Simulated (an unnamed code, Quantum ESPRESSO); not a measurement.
# Evanescent states of TiO2, fluorite type, lattice constant set to 4.757 Å, part 2 of 2

Aim: how fast states decay in the gap of TiO2, fluorite type, lattice constant set to 4.757 Å.

Quantum ESPRESSO 7.5; plane-wave DFT, LDA, GBRV ultrasoft pseudopotentials; cross-check by the unnamed code with PAW datasets.

So far. Step 2 (SCF with pw.x): The run needed 31 iterations to bring the estimated error under 1e-09 Ry.

The structure was built from a prototype and need not be the compound's stable phase.

### 6. Cross-check with the unnamed code (continued)

K across = (0, 0) in the cell's reciprocal vectors. Table of Re kz of states that move upwards by energy, zero at the highest filled level of the SCF mesh:

| energy (eV) | channel 1 (Å⁻¹) | channel 2 (Å⁻¹) | channel 3 (Å⁻¹) | channel 4 (Å⁻¹) |
| --- | --- | --- | --- | --- |
| -1.92 | -0.413 | -0.257 | 0.239 | 0.239 |
| -1.44 | -0.341 | -0.176 | 0.471 | 0.471 |
| -1.20 | -0.304 | -0.126 | 0.604 | 0.604 |
| -0.72 | -0.224 | - | - | - |
| -0.48 | -0.178 | - | - | - |
| 0.00 | - | - | - | - |
| 0.24 | - | - | - | - |
| 0.72 | - | - | - | - |
| 0.96 | - | - | - | - |
| 1.44 | -0.623 | 0.240 | - | - |
| 1.92 | 0.385 | 0.556 | - | - |
| 2.16 | - | - | - | - |
| 2.64 | - | - | - | - |
| 2.88 | - | - | - | - |
| 3.36 | 0.163 | - | - | - |
| 3.60 | 0.237 | - | - | - |
| 4.08 | 0.373 | - | - | - |
| 4.56 | -0.649 | -0.649 | 0.524 | - |
| 4.80 | -0.512 | -0.512 | 0.613 | - |
| 5.28 | -0.462 | -0.283 | -0.283 | - |
| 5.52 | -0.231 | -0.131 | -0.131 | - |
| 6.00 | - | - | - | - |
| 6.24 | - | - | - | - |
| 6.72 | - | - | - | - |
| 6.96 | - | - | - | - |
| 7.44 | - | - | - | - |

K across = (1/2, 0) in the cell's reciprocal vectors; values within 0.0025 1/Å of each other count once, columns are sorted by size at each energy, a dash where no further value was kept. Im kz of the slowest decaying states against energy, zero at the highest filled level of the SCF mesh:

| energy (eV) | decay 1 (Å⁻¹) | decay 2 (Å⁻¹) | decay 3 (Å⁻¹) |
| --- | --- | --- | --- |
| -1.92 | 0.319 | 0.420 | 1.27 |
| -1.68 | 0.354 | 0.472 | 1.23 |
| -1.44 | 0.380 | 0.513 | 1.20 |
| -1.20 | 0.0651 | 0.398 | 0.546 |
| -0.96 | 0.210 | 0.409 | 0.572 |
| -0.72 | 0.286 | 0.416 | 0.592 |
| -0.48 | 0.342 | 0.417 | 0.607 |
| -0.24 | 0.389 | 0.413 | 0.616 |
| 0.00 | 0.403 | 0.429 | 0.619 |
| 0.24 | 0.387 | 0.464 | 0.617 |
| 0.72 | 0.332 | 0.512 | 0.605 |
| 0.96 | 0.284 | 0.499 | 0.614 |
| 1.20 | 0.210 | 0.435 | 0.532 |
| 1.44 | 0.0732 | 0.672 | - |
| 1.68 | 0.433 | 0.704 | - |
| 1.92 | 0.470 | 0.734 | - |
| 2.16 | 0.474 | 0.760 | - |
| 2.40 | 0.211 | 0.460 | 0.782 |
| 2.64 | 0.295 | 0.430 | 0.800 |
| 2.88 | 0.349 | 0.370 | 0.815 |
| 3.12 | 0.387 | 0.505 | 0.826 |
| 3.36 | 0.414 | 0.585 | 0.836 |
| 3.60 | 0.430 | 0.633 | 0.843 |
| 3.84 | 0.437 | 0.668 | 0.848 |
| 4.08 | 0.432 | 0.694 | 0.852 |
| 4.32 | 0.412 | 0.714 | 0.854 |
| 4.56 | 0.365 | 0.731 | 0.855 |
| 4.80 | 0.250 | 0.744 | 0.854 |
| 5.28 | 0.183 | 0.319 | 0.764 |
| 5.52 | 0.307 | 0.519 | 0.772 |
| 5.76 | 0.388 | 0.650 | 0.780 |
| 6.00 | 0.449 | 0.758 | 0.789 |
| 6.24 | 0.496 | 0.799 | 0.829 |
| 6.48 | 0.531 | 0.811 | 0.822 |
| 6.72 | 0.556 | 0.814 | 0.827 |
| 6.96 | 0.572 | 0.806 | 0.846 |
| 7.20 | 0.579 | 0.798 | 0.869 |
| 7.44 | 0.578 | 0.789 | 0.894 |

K across = (1/2, 1/2) in the cell's reciprocal vectors; values within 0.0025 1/Å of each other count once, columns are sorted by size at each energy, a dash where no further value was kept. Im kz of the slowest decaying states against energy, zero at the highest filled level of the SCF mesh:

| energy (eV) | decay 1 (Å⁻¹) | decay 2 (Å⁻¹) | decay 3 (Å⁻¹) |
| --- | --- | --- | --- |
| -1.92 | 0.267 | 0.334 | 0.549 |
| -1.68 | 0.369 | 0.463 | 0.556 |
| -1.44 | 0.447 | 0.504 | 0.560 |
| -1.20 | 0.510 | 0.513 | 0.563 |
| -0.96 | 0.488 | 0.563 | 0.572 |
| -0.72 | 0.438 | 0.560 | 0.628 |
| -0.48 | 0.340 | 0.555 | 0.682 |
| -0.24 | 0.547 | 0.737 | 1.27 |
| 0.00 | 0.0282 | 0.536 | 0.794 |
| 0.24 | 0.369 | 0.522 | 0.857 |
| 0.72 | 0.477 | 0.548 | 1.01 |
| 0.96 | 0.444 | 0.596 | 1.01 |
| 1.20 | 0.397 | 0.630 | 0.922 |
| 1.44 | 0.328 | 0.656 | 0.802 |
| 1.68 | 0.201 | 0.572 | 0.674 |
| 1.92 | 0.494 | 0.686 | 0.988 |
| 2.16 | 0.692 | 0.731 | 0.937 |
| 2.40 | 0.287 | 0.693 | 0.825 |
| 2.64 | 0.404 | 0.688 | 0.811 |
| 2.88 | 0.482 | 0.676 | 0.713 |
| 3.12 | 0.543 | 0.658 | 0.939 |
| 3.36 | 0.593 | 0.630 | 0.954 |
| 3.60 | 0.589 | 0.637 | 0.964 |
| 3.84 | 0.527 | 0.677 | 0.969 |
| 4.08 | 0.417 | 0.713 | 0.969 |
| 4.32 | 0.0444 | 0.748 | 0.965 |
| 4.56 | 0.239 | 0.299 | 0.784 |
| 4.80 | 0.319 | 0.506 | 0.824 |
| 5.28 | 0.413 | 0.689 | 0.899 |
| 5.52 | 0.443 | 0.747 | 0.906 |
| 5.76 | 0.468 | 0.794 | 0.912 |
| 6.00 | 0.488 | 0.835 | 0.916 |
| 6.24 | 0.505 | 0.870 | 0.920 |
| 6.48 | 0.519 | 0.901 | 0.922 |
| 6.72 | 0.531 | 0.924 | 0.929 |
| 6.96 | 0.540 | 0.925 | 0.954 |
| 7.20 | 0.548 | 0.925 | 0.977 |
| 7.44 | 0.555 | 0.925 | 0.997 |

K across = (1/4, 0) in the cell's reciprocal vectors; values within 0.0025 1/Å of each other count once, columns are sorted by size at each energy, a dash where no further value was kept. Table of Im kz of the slowest decaying states by energy, zero at the highest filled level of the SCF mesh:

| energy (eV) | decay 1 (Å⁻¹) | decay 2 (Å⁻¹) | decay 3 (Å⁻¹) |
| --- | --- | --- | --- |
| -1.92 | 0.228 | 0.764 | - |
| -1.44 | 0.309 | 0.560 | 0.831 |
| -0.96 | 0.395 | 0.640 | 0.848 |
| -0.48 | 0.163 | 0.431 | 0.675 |
| -0.24 | 0.131 | 0.195 | 0.438 |
| 0.00 | 0.184 | 0.217 | 0.437 |
| 0.24 | 0.219 | 0.229 | 0.429 |
| 0.72 | 0.227 | 0.263 | 0.385 |
| 1.20 | 0.144 | 0.271 | 0.279 |
| 1.68 | 0.230 | 0.586 | 0.592 |
| 2.16 | 0.252 | 0.383 | 0.402 |
| 2.64 | 0.332 | 0.406 | 0.514 |
| 2.88 | 0.301 | 0.446 | 0.536 |
| 3.36 | 0.239 | 0.485 | 0.645 |
| 3.84 | 0.0262 | 0.470 | 0.576 |
| 4.32 | 0.313 | 0.685 | 0.699 |
| 4.80 | 0.0142 | 0.686 | 0.770 |
| 5.28 | 0.164 | 0.687 | 0.797 |
| 5.76 | 0.361 | 0.438 | 0.677 |
| 6.00 | 0.435 | 0.531 | 0.660 |
| 6.48 | 0.524 | 0.579 | 0.724 |
| 6.96 | 0.502 | 0.578 | 0.767 |
| 7.44 | 0.444 | 0.614 | 0.745 |

### 7. By hand

T falls as exp(−2κd). With κ = 0.155 1/Å, 10 Å of barrier pass exp(−2 × 0.155 × 10) = 0.045 of that channel, interfaces aside.

### 8. Summary of results

```json
{
 "gap on the SCF mesh": "1.04 eV",
 "smallest κ at mid-gap among the four k points, at the zone centre": "0.155 Å⁻¹",
 "peak of the smallest κ in the stop band at the zone centre": "0.157 Å⁻¹",
 "peak of the smallest κ in the stop band at (1/2, 0)": "0.404 Å⁻¹",
 "peak of the smallest κ in the stop band at (1/2, 1/2)": "0.477 Å⁻¹",
 "peak of the smallest κ in the stop band at (1/4, 0)": "0.234 Å⁻¹",
 "energy of the peak at the zone centre, over the highest filled level": "0.48 eV",
 "peak at the zone centre by the unnamed code": "0.157 Å⁻¹"
}
```

With a gap of 1.04 eV on the mesh, the smallest κ at mid-gap among the four k points, at the zone centre is 0.155 Å⁻¹ (LDA, GBRV ultrasoft). For a barrier with the Fermi level at mid-gap the slowest state found, at the zone centre, loses a factor of ten in probability every 7.4 Å or so. Stop bands away from the zone centre are mostly wider than the gap, so their peaks can lie above the conduction bottom. At the zone centre pwcond's peak is 0.157 and the unnamed code's 0.157 1/Å, 0 % apart. The gap holds only 4 points of the energy grid, so peaks are resolved roughly. The cell is the a/√2 one, turned by 45°, with two primitive cells, so X along [001] folds onto kz = 0. A semilocal gap is too small, often by a third to a half and by more in narrow-gap crystals, so real barriers decay faster.

Run times and hardware (LDA, TiO2, 6 atoms, k-mesh 8×8×6), on shared hosts:

| program | run | cutoff | hardware | wall time |
| --- | --- | --- | --- | --- |
| unnamed code | SCF and transmission | 420 eV | 2 threads of Intel Xeon Platinum 8488C (Sapphire Rapids) | 14 s |

[Logs are printed without paths, hosts, clocks, repeated set-up lines and the standing remarks that a program may print on its own settings, such as how far it seeks lower states.]

[Hosts, paths, dates, database ids (printed as entryN), source tags and the programs' standing remarks are cut or masked in the printed files.]

[Maps of the electrostatic potential energy from the unnamed code leave out the sawtooth potential of an applied field or a dipole correction, so their vacuum need not be flat; planar profiles and work functions include it.]
